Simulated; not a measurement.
## Pt(100) / 2 layers LiF / Pt(100): current against voltage

How much leaks through the barrier in Pt(100) / 2 layers LiF / Pt(100)?

Program: an electronic-structure code. Level of theory: plane-wave DFT, PBE+D3(BJ), PAW files; relaxation of a short slab with its lowest layers held; PAW set soft_1, in the first sound run; inputs show where later runs differ. Results are calculated unless marked as measured.

## 1. Starting point

The cell holds 12 atoms: 8 Pt, 2 F and 2 Li. Cell: a = 2.773 Å, b = 2.773 Å, c = 34.632 Å, α = 90.0°, β = 90.0°, γ = 90.0°. It derives from LiF and Pt. Vacuum lies along c.

## 2. Relaxing the junction's middle

The distances at the junction aren't known in advance. A short slab of four layers a side finds them cheaply; its lowest layers are held. D3(BJ) dispersion is added in case the barrier binds weakly; it also acts between the metal's atoms, where it tends to overbind.

Input file input.yaml:

```yaml
crystal:
  lattice:
    - [2.7731313745, 0.0, 0.0]
    - [0.0, 2.7731313745, 0.0]
    - [0.0, 0.0, 34.6318842674]
  atoms:
    - { symbol: Pt, position: [0.5, 0.5, 0.1732507522] }
    - { symbol: Pt, position: [0.0, 0.0, 0.2298719856] }
    - { symbol: Pt, position: [0.5, 0.5, 0.2864932189] }
    - { symbol: Pt, position: [0.0, 0.0, 0.3431144522] }
    - { symbol: F, position: [0.0, 0.0, 0.4268523158] }
    - { symbol: Li, position: [0.5, 0.5, 0.4268523158] }
    - { symbol: F, position: [0.5, 0.5, 0.4865223081] }
    - { symbol: Li, position: [0.0, 0.0, 0.4865223081] }
    - { symbol: Pt, position: [0.5, 0.5, 0.5702601717] }
    - { symbol: Pt, position: [0.0, 0.0, 0.626881405] }
    - { symbol: Pt, position: [0.5, 0.5, 0.6835026383] }
    - { symbol: Pt, position: [0.0, 0.0, 0.7401238717] }
kpoints:
  mp_grid: { grid: [9, 9, 1] }
hamiltonian:
  xc: pbe
  dispersion: d3bj
  pseudopotentials: { kind: paw, paw: { folder: soft_1 } }
scf:
  occupations: { method: fermi_dirac, width: 0.1 }
relax:
  f_tol: 0.03
  max_steps: 80
  constraints: [{ sites: [0, 1] }]
output:
  write_potential: true
  write_density: true
  volumetric_format: npy
```

Launch:

```sh
> dft run input.yaml --threads 4 --pin off --max-ram 15360MiB --backend cpu --events-out ev --progress --plain --runs-dir out
```

Numbers of over 12 decimals in the logs are rounded to 6 here.

The log of the run:

```text
Warning: crystal.symmetry: narrowed to the stabiliser of the relax constraints — unitary ops 16 → 8; lowered at sites 0, 1, 10, 11 (the operations that carried what is held of a site onto what its image site leaves free; the constrained walk keeps no symmetry that its constraints do not admit)
Engine: dft, aarch64-unknown-linux-gnu
Pseudopotentials: kind: paw
Pseudopotential: Pt, paw, valence charge 18, recommended cutoff 420 eV (normal), soft_1/Pt.paw
Pseudopotential: F, paw, valence charge 7, recommended cutoff 420 eV (normal), soft_1/F.paw
Pseudopotential: Li, paw, valence charge 3, recommended cutoff 420 eV (normal), soft_1/Li.paw
Functional definition: PBE
  parameter kappa = 0.804
  parameter beta = 0.066725
  exchange = pbe_x(kappa = kappa, mu = beta*pi^2/3)
  correlation = pbe_c(beta = beta)
Crystal: 12 atoms, lattice volume = 266.328 Å³
Basis set: ecut = 420 eV, 5319 PW (Γ), exchange–correlation on 40×40×480 points (8 copies of the dense FFT grid, shifted against one another)
Bands: 99, of which v1, the nominal top of the filled ones, is band 82 counted from 1 (81 counted from 0)
Symmetry: 8 space group operations
k-points: 15 of 81
Non-local potential: Pt, projectors of the file, l = 0: 3, l = 1: 2, l = 2: 2, l = 3: 1
Non-local potential: F, projectors of the file, l = 0: 2, l = 1: 2, l = 2: 1
Non-local potential: Li, projectors of the file, l = 0: 3, l = 1: 2, l = 2: 1
PAW form: soft (Blöchl's): semilocal exchange-correlation on the pseudo side does not see the compensation charge
PAW one-centre angular grid: Pt, 590 points (default); XC on 64 Gauss nodes
PAW one-centre angular grid: F, 110 points (default); XC on 64 Gauss nodes
PAW one-centre angular grid: Li, 110 points (default); XC on 96 Gauss nodes
Initial density: superposition of atomic densities (neutral atoms: chi_scale 0, normalization atom)
Initial wavefunctions: pseudopotential atomic-orbital guess
Functional: x = pbe(κ = 0.804, μ = 0.219515), c = pbe(β = 0.066725)
SCF iter   1: F=—  HF=-102238.441709 eV  |F-HF|=—  |Δ(HF+E_count)|=         —  Δρ=8.19e-2  dr2=4.59e1  ethr=3.10e-3  ⟨swp⟩=7.0  Hψ=5899  notcnv=0  defer=17
preconditioner: auto → LDOS  [metal: Δε(μ)=0.067 eV  Ē_g=8.098 eV  σ=0.100 eV  W_gap=0.16  n_scr=78 (ndim 8)  ℏωp=21.8 eV  f_vac=0.343  D(μ)=11.43/eV (n_scr^D=98)  β→1.0]
SCF iter   2: F=—  HF=-102236.574390 eV  |F-HF|=—  |Δ(HF+E_count)|=    1.87e0  Δρ=8.90e-2  dr2=1.67e1  ethr=3.10e-3  ⟨swp⟩=3.7  Hψ=3841  notcnv=0  defer=62
SCF iter   3: F=—  HF=-102232.303320 eV  |F-HF|=—  |Δ(HF+E_count)|=    4.27e0  Δρ=1.82e-2  dr2=1.78e0  ethr=3.10e-3  ⟨swp⟩=2.8  Hψ=2982  notcnv=0  defer=84
SCF iter   4: F=—  HF=-102232.114851 eV  |F-HF|=—  |Δ(HF+E_count)|=   1.88e-1  Δρ=7.08e-3  dr2=4.87e-1  ethr=1.09e-3  ⟨swp⟩=2.1  Hψ=2598  notcnv=0  defer=84
SCF iter   5: F=—  HF=-102232.088280 eV  |F-HF|=—  |Δ(HF+E_count)|=   2.66e-2  Δρ=3.13e-3  dr2=8.34e-2  ethr=2.97e-4  ⟨swp⟩=1.7  Hψ=1730  notcnv=0  defer=87
SCF iter   6: F=—  HF=-102232.085775 eV  |F-HF|=—  |Δ(HF+E_count)|=   2.51e-3  Δρ=1.34e-3  dr2=1.25e-2  ethr=5.08e-5  ⟨swp⟩=2.1  Hψ=1848  notcnv=0  defer=85
SCF iter   7: F=—  HF=-102232.084471 eV  |F-HF|=—  |Δ(HF+E_count)|=   1.30e-3  Δρ=4.53e-4  dr2=1.77e-3  ethr=7.63e-6  ⟨swp⟩=2.0  Hψ=2238  notcnv=0  defer=82
SCF iter   8: F=—  HF=-102232.084316 eV  |F-HF|=—  |Δ(HF+E_count)|=   1.55e-4  Δρ=2.07e-4  dr2=1.76e-4  ethr=1.08e-6  ⟨swp⟩=2.0  Hψ=2098  notcnv=0  defer=82
SCF iter   9: F=—  HF=-102232.084311 eV  |F-HF|=—  |Δ(HF+E_count)|=   5.23e-6  Δρ=6.07e-5  dr2=6.12e-5  ethr=1.07e-7  ⟨swp⟩=3.2  Hψ=2458  notcnv=0  defer=82
SCF iter  10: F=-102232.084308 eV  HF=-102232.084311 eV  |F-HF|=2.91e-6  |Δ(HF+E_count)|=   1.34e-7  Δρ=1.80e-5  dr2=4.35e-6  ethr=1.37e-8  ⟨swp⟩=12.1  Hψ=13593  notcnv=0
SCF 1 converged in 10 iterations: F = -102232.084308 eV  dr2 = 4.35e-6
  Residual-converged pass: ⟨swp⟩=1.0  Hψ=1545  notcnv=0  max |occ|·‖R‖ = 7.0e-9 eV (tolerance 1.0e-8 eV)  dr2=4.35e-6  dr2_onsite=1.83e-8  max |Δocc| = 4.1e-11
  greatest PAW one-centre occupation: 1.000 electrons in one spin orbital (limit 2), on the Pt atom at site 9 (counted from 0), in its partial waves of l = 0
relax step   1: F+E_penalty+E_count = -102232.08430789 eV  Δ(F+E_penalty+E_count) = +0.000e0 eV  max|allowed force component| = 1.082e-1 eV/Å  Δτ_max = 0.0000 Å  (10 SCF iters, dr2 threshold 2.25e-5 eV, accepted)
Initial density: handed on by an earlier stage of this run
Initial wavefunctions: those handed on with the density
SCF iter   1: F=—  HF=-102232.192095 eV  |F-HF|=—  |Δ(HF+E_count)|=         —  Δρ=1.55e-2  dr2=5.89e0  ethr=3.10e-3  ⟨swp⟩=5.8  Hψ=4063  notcnv=0  defer=35
preconditioner: auto → LDOS  [metal: Δε(μ)=0.012 eV  Ē_g=8.880 eV  σ=0.100 eV  W_gap=0.03  n_scr=78 (ndim 8)  ℏωp=22.3 eV  f_vac=0.351  D(μ)=14.66/eV (n_scr^D=134)  β→1.0]
SCF iter   2: F=—  HF=-102232.139498 eV  |F-HF|=—  |Δ(HF+E_count)|=   5.26e-2  Δρ=5.82e-3  dr2=2.62e-1  ethr=3.10e-3  ⟨swp⟩=2.0  Hψ=1809  notcnv=0  defer=72
SCF iter   3: F=—  HF=-102232.109420 eV  |F-HF|=—  |Δ(HF+E_count)|=   3.01e-2  Δρ=3.81e-3  dr2=5.34e-2  ethr=1.60e-4  ⟨swp⟩=2.7  Hψ=2812  notcnv=0  defer=82
SCF iter   4: F=—  HF=-102232.097575 eV  |F-HF|=—  |Δ(HF+E_count)|=   1.18e-2  Δρ=5.63e-4  dr2=3.09e-3  ethr=3.26e-5  ⟨swp⟩=2.3  Hψ=2496  notcnv=0  defer=82
SCF iter   5: F=—  HF=-102232.097270 eV  |F-HF|=—  |Δ(HF+E_count)|=   3.05e-4  Δρ=2.91e-4  dr2=5.52e-4  ethr=1.88e-6  ⟨swp⟩=2.7  Hψ=2310  notcnv=0  defer=82
SCF iter   6: F=—  HF=-102232.097245 eV  |F-HF|=—  |Δ(HF+E_count)|=   2.55e-5  Δρ=1.62e-4  dr2=1.68e-4  ethr=3.37e-7  ⟨swp⟩=2.0  Hψ=1906  notcnv=0  defer=82
SCF iter   7: F=—  HF=-102232.097242 eV  |F-HF|=—  |Δ(HF+E_count)|=   3.36e-6  Δρ=8.36e-5  dr2=4.83e-5  ethr=1.03e-7  ⟨swp⟩=1.9  Hψ=1682  notcnv=0  defer=82
SCF iter   8: F=—  HF=-102232.096934 eV  |F-HF|=—  |Δ(HF+E_count)|=   3.08e-4  Δρ=2.83e-5  dr2=7.96e-6  ethr=2.94e-8  ⟨swp⟩=2.0  Hψ=2146  notcnv=0  defer=77
SCF iter   9: F=—  HF=-102232.096934 eV  |F-HF|=—  |Δ(HF+E_count)|=   9.76e-8  Δρ=9.57e-6  dr2=9.57e-7  ethr=4.85e-9  ⟨swp⟩=2.0  Hψ=2095  notcnv=0  defer=77
SCF iter  10: F=-102232.096934 eV  HF=-102232.096934 eV  |F-HF|=1.57e-8  |Δ(HF+E_count)|=   3.08e-8  Δρ=3.29e-6  dr2=6.21e-8  ethr=6.10e-11  ⟨swp⟩=9.0  Hψ=11849  notcnv=0
SCF 2 converged in 10 iterations: F = -102232.096934 eV  dr2 = 6.21e-8
  greatest PAW one-centre occupation: 1.000 electrons in one spin orbital (limit 2), on the Pt atom at site 10 (counted from 0), in its partial waves of l = 0
relax step   2: F+E_penalty+E_count = -102232.09693366 eV  Δ(F+E_penalty+E_count) = -1.263e-2 eV  max|allowed force component| = 1.575e-1 eV/Å  Δτ_max = 0.1949 Å  (10 SCF iters, accepted)
iter 1 solved again at ethr=3.22e-4 eV; its pass at ethr=3.10e-3 eV (dr2=5.28e-1 eV) is discarded
SCF iter   1: F=—  HF=-102232.140170 eV  |F-HF|=—  |Δ(HF+E_count)|=         —  Δρ=8.32e-3  dr2=5.46e-1  ethr=3.22e-4  ⟨swp⟩=1.3  Hψ=4983  notcnv=0  defer=84
preconditioner: auto → LDOS  [metal: Δε(μ)=0.012 eV  Ē_g=8.885 eV  σ=0.100 eV  W_gap=0.03  n_scr=78 (ndim 8)  ℏωp=22.3 eV  f_vac=0.352  D(μ)=14.93/eV (n_scr^D=134)  β→1.0]
SCF iter   2: F=—  HF=-102232.125913 eV  |F-HF|=—  |Δ(HF+E_count)|=   1.43e-2  Δρ=4.31e-3  dr2=1.12e-1  ethr=3.22e-4  ⟨swp⟩=2.0  Hψ=2258  notcnv=0  defer=84
SCF iter   3: F=—  HF=-102232.107610 eV  |F-HF|=—  |Δ(HF+E_count)|=   1.83e-2  Δρ=1.82e-3  dr2=1.40e-2  ethr=6.83e-5  ⟨swp⟩=2.3  Hψ=2467  notcnv=0  defer=84
SCF iter   4: F=—  HF=-102232.104741 eV  |F-HF|=—  |Δ(HF+E_count)|=   2.87e-3  Δρ=2.98e-4  dr2=1.05e-3  ethr=8.56e-6  ⟨swp⟩=3.0  Hψ=2719  notcnv=0  defer=84
SCF iter   5: F=—  HF=-102232.104204 eV  |F-HF|=—  |Δ(HF+E_count)|=   5.37e-4  Δρ=1.53e-4  dr2=3.07e-4  ethr=6.37e-7  ⟨swp⟩=2.0  Hψ=2177  notcnv=0  defer=84
SCF iter   6: F=—  HF=-102232.104191 eV  |F-HF|=—  |Δ(HF+E_count)|=   1.22e-5  Δρ=8.56e-5  dr2=6.06e-5  ethr=1.87e-7  ⟨swp⟩=1.7  Hψ=1686  notcnv=0  defer=84
SCF iter   7: F=—  HF=-102232.104190 eV  |F-HF|=—  |Δ(HF+E_count)|=   1.85e-6  Δρ=4.58e-5  dr2=1.60e-5  ethr=3.70e-8  ⟨swp⟩=1.6  Hψ=1620  notcnv=0  defer=84
SCF iter   8: F=—  HF=-102232.104189 eV  |F-HF|=—  |Δ(HF+E_count)|=   3.07e-7  Δρ=1.92e-5  dr2=3.57e-6  ethr=9.75e-9  ⟨swp⟩=1.7  Hψ=1590  notcnv=0  defer=84
SCF iter   9: F=-102232.104189 eV  HF=-102232.104189 eV  |F-HF|=1.65e-8  |Δ(HF+E_count)|=   9.55e-8  Δρ=4.04e-6  dr2=8.95e-8  ethr=9.46e-10  ⟨swp⟩=11.1  Hψ=11445  notcnv=0
SCF 3 converged in 9 iterations: F = -102232.104189 eV  dr2 = 8.95e-8
relax step   3: F+E_penalty+E_count = -102232.10418928 eV  Δ(F+E_penalty+E_count) = -7.256e-3 eV  max|allowed force component| = 7.311e-2 eV/Å  Δτ_max = 0.1022 Å  (9 SCF iters, dr2 threshold 1.55e-6 eV, accepted)
[...]
relax step   4: F+E_penalty+E_count = -102232.10730223 eV  Δ(F+E_penalty+E_count) = -3.113e-3 eV  max|allowed force component| = 2.370e-2 eV/Å  Δτ_max = 0.1144 Å  (9 SCF iters, dr2 threshold 1.15e-6 eV, accepted)
iter 1 solved again at ethr=1.66e-10 eV; its pass at ethr=3.10e-3 eV (dr2=2.73e-7 eV) is discarded
SCF iter   1: F=—  HF=-102232.107494 eV  |F-HF|=—  |Δ(HF+E_count)|=         —  Δρ=6.25e-6  dr2=2.69e-7  ethr=1.66e-10  ⟨swp⟩=2.0  Hψ=3674  notcnv=0  defer=85
preconditioner: auto → LDOS  [metal: Δε(μ)=0.003 eV  Ē_g=8.897 eV  σ=0.100 eV  W_gap=0.01  n_scr=78 (ndim 8)  ℏωp=22.3 eV  f_vac=0.354  D(μ)=15.03/eV (n_scr^D=134)  β→1.0]
SCF iter   2: F=—  HF=-102232.107302 eV  |F-HF|=—  |Δ(HF+E_count)|=   1.92e-4  Δρ=7.13e-6  dr2=1.39e-7  ethr=1.64e-10  ⟨swp⟩=3.0  Hψ=2356  notcnv=0  defer=85
SCF iter   3: F=-102232.107302 eV  HF=-102232.107302 eV  |F-HF|=1.13e-8  |Δ(HF+E_count)|=   1.87e-8  Δρ=2.22e-6  dr2=3.67e-8  ethr=6.10e-11  ⟨swp⟩=10.1  Hψ=10416  notcnv=0
SCF 5 converged in 3 iterations: F = -102232.107302 eV  dr2 = 3.67e-8
relax step   5: F+E_penalty+E_count = -102232.10730232 eV  Δ(F+E_penalty+E_count) = -9.485e-8 eV  max|allowed force component| = 2.368e-2 eV/Å  Δτ_max = 0.0000 Å  (3 SCF iters, accepted)
NSCF: frozen V_eff on 15 k-points
the band table was solved once a step of the walk had ended and its energy, with any forces and stress, was formed, with the checks that follow a solve (7814 applications of the Hamiltonian). They found nothing against the state; the energy, forces and stress were not computed again (output.eigenvalues in the input reference)
WARN: The output density's exchange-correlation potential varies sharply where the density is thin. Do not read a vacuum level from v_tot or v_xc, or from such a field of the output density. On a cell that repeats whose density bears no net charge and no dipole along the vacuum's axis use v_es (v_loc + v_h of the components); under efield.dipole_correction with no amplitude use v_es + v_field, which holds any externa [...]
SCF converged after 3 iterations
Free energy (F): -102232.107302 eV
Harris-Foulkes:  -102232.107302 eV  (|F-HF|=1.13e-8)
Internal energy: -102231.639863 eV  (E = F + TS)
E sigma→0 (E₀):  -102231.873583 eV
Entropy (-TS):   -0.467439 eV (-38.953 meV/atom)
Fermi energy:    8.710309 eV
--- Per-component energies (eV) ---
  E_band       = -3238.412192
  E_kinetic    = 5203.223278
  E_local      = -236041.807758  (includes V_loc(G=0)·N_el)
  E_nonlocal   = 1767.320689
  E_hartree    = 115471.358628
  E_xc         = -2027.865025
  E_vxc        = -2387.647857  (∫ρ·V_xc dr)
  E_paw        = -76329.704086  (= ΣΔE_a)
  E_vpaw       = -2722.243026  (= ΣTr[D̂ρ^β])
  E_aug_tail   = 0.011212  (compensation charges beyond the density's cutoff)
  E_ewald      = 89731.383088
  E_disp       = -5.559889  (pairwise vdW)
  E_smearing   = -0.467439  (= −TS)
  E_closure    = 0.000000  (closes the sum)
  Σ components = -102232.107302   (vs F -102232.107302, Δ=0.00e0)
--- Forces (eV/Å), atoms counted from 1 ---
  atom   1  Pt     0.00000000     0.00000000     0.10956839
  atom   2  Pt     0.00000000     0.00000000    -0.11108749
  atom   3  Pt     0.00000000     0.00000000    -0.00729578
  atom   4  Pt    -0.00000000     0.00000000     0.00029373
  atom   5  F      0.00000000     0.00000000     0.01731943
  atom   6  Li    -0.00000000     0.00000000     0.02368117
  atom   7  F     -0.00000000     0.00000000    -0.01915579
  atom   8  Li    -0.00000000     0.00000000    -0.01094082
  atom   9  Pt    -0.00000000     0.00000000    -0.00137125
  atom  10  Pt    -0.00000000     0.00000000    -0.00663354
  atom  11  Pt     0.00000000     0.00000000     0.00227203
  atom  12  Pt    -0.00000000     0.00000000     0.00339982
  max |Σ_I F_I| component: 4.99e-5 eV/Å
--- Band table (eV; the first three rows and the last of 15) ---
  k-point 0: bands = [... 78 lower, 7.9949, 7.9949, 8.6404, 8.6463, 8.8328, 8.8365, 8.9512, 8.9512, ... 13 higher]
  k-point 1: bands = [... 78 lower, 8.3134, 8.3207, 8.3294, 8.3614, 8.3669, 8.3853, 8.6668, 8.6681, ... 13 higher]
  k-point 2: bands = [... 78 lower, 7.9706, 7.9765, 8.1333, 8.1357, 8.7169, 8.7314, 8.7337, 8.7582, ... 13 higher]
  k-point 14: bands = [... 78 lower, 9.3862, 9.3929, 9.5216, 9.5311, 11.0710, 11.0778, 12.6805, 12.6881, ... 13 higher]
--- Relaxed structure (5 steps of the walk, 5 accepted, 0 SCFs on fresh bases) ---
  F+E_penalty+E_count = -102232.10730232 eV   max|allowed force component| = 2.368e-2 eV/Å
  atoms:
    - { symbol: Pt, position: [0.5, 0.5, 0.173251] }
    - { symbol: Pt, position: [0.0, 0.0, 0.229872] }
    - { symbol: Pt, position: [0.5, 0.5, 0.286436] }
    - { symbol: Pt, position: [0, 0.0, 0.342896] }
    - { symbol: F, position: [0, 0.0, 0.421691] }
    - { symbol: Li, position: [0.5, 0.5, 0.420864] }
    - { symbol: F, position: [0.5, 0.5, 0.480255] }
    - { symbol: Li, position: [0, 0.0, 0.480951] }
    - { symbol: Pt, position: [0.5, 0.5, 0.559343] }
    - { symbol: Pt, position: [0, 0.0, 0.615832] }
    - { symbol: Pt, position: [0.5, 0.5, 0.672395] }
    - { symbol: Pt, position: [0, 0.0, 0.728567] }
```

Run time: 50 s. Hardware: 4 threads of Arm Neoverse V2, shared host; peak memory 0.97 GiB; 3.3 min of CPU time.

The steps of the relaxation:

| step | energy less that of the first step (eV) | largest force component (eV/Å) |
| --- | --- | --- |
| 1 | 0.0000 | 0.1082 |
| 2 | -0.0126 | 0.1575 |
| 3 | -0.0199 | 0.0731 |
| 4 | -0.0230 | 0.0237 |
| 5 | -0.0230 | 0.0237 |

The atoms that moved most (Å):

| atom | dx | dy | dz | length |
| --- | --- | --- | --- | --- |
| Pt12 | 0.000 | 0.000 | -0.400 | 0.400 |
| Pt11 | 0.000 | 0.000 | -0.385 | 0.385 |
| Pt10 | 0.000 | 0.000 | -0.383 | 0.383 |
| Pt9 | 0.000 | 0.000 | -0.378 | 0.378 |
| F7 | 0.000 | 0.000 | -0.217 | 0.217 |
| Li6 | 0.000 | 0.000 | -0.207 | 0.207 |
| Li8 | 0.000 | 0.000 | -0.193 | 0.193 |
| F5 | 0.000 | 0.000 | -0.179 | 0.179 |

The relaxed structure:

```cif
data_structure
_symmetry_space_group_name_H-M 'P 1'
_symmetry_Int_Tables_number 1
_cell_length_a 2.7731
_cell_length_b 2.7731
_cell_length_c 34.6319
_cell_angle_alpha 90.000
_cell_angle_beta 90.000
_cell_angle_gamma 90.000
_cell_volume 266.33
loop_
_atom_site_label
_atom_site_type_symbol
_atom_site_fract_x
_atom_site_fract_y
_atom_site_fract_z
_atom_site_occupancy
Pt1 Pt 0.50000 0.50000 0.17325 1
Pt2 Pt 0.00000 0.00000 0.22987 1
Pt3 Pt 0.50000 0.50000 0.28644 1
Pt4 Pt 0.00000 0.00000 0.34290 1
F5 F 0.00000 0.00000 0.42169 1
Li6 Li 0.50000 0.50000 0.42086 1
F7 F 0.50000 0.50000 0.48025 1
Li8 Li 0.00000 0.00000 0.48095 1
Pt9 Pt 0.50000 0.50000 0.55934 1
Pt10 Pt 0.00000 0.00000 0.61583 1
Pt11 Pt 0.50000 0.50000 0.67239 1
Pt12 Pt 0.00000 0.00000 0.72857 1
```

This step gave:

- free energy: -102232.1073 eV
- energy at zero smearing: -102231.8736 eV
- Fermi energy: 8.710 eV

The largest force component on a free atom ends at 0.024 eV/Å, under the tolerance of 0.03, after 5 steps.

(Continued in part 2 of 2.)

[Logs are printed without paths, hosts, clocks, repeated set-up lines and the standing remarks that a program may print on its own settings, such as how far it seeks lower states.]

[Hosts, paths, dates, database ids (printed as entryN), source tags and the programs' standing remarks are cut or masked in the printed files.]
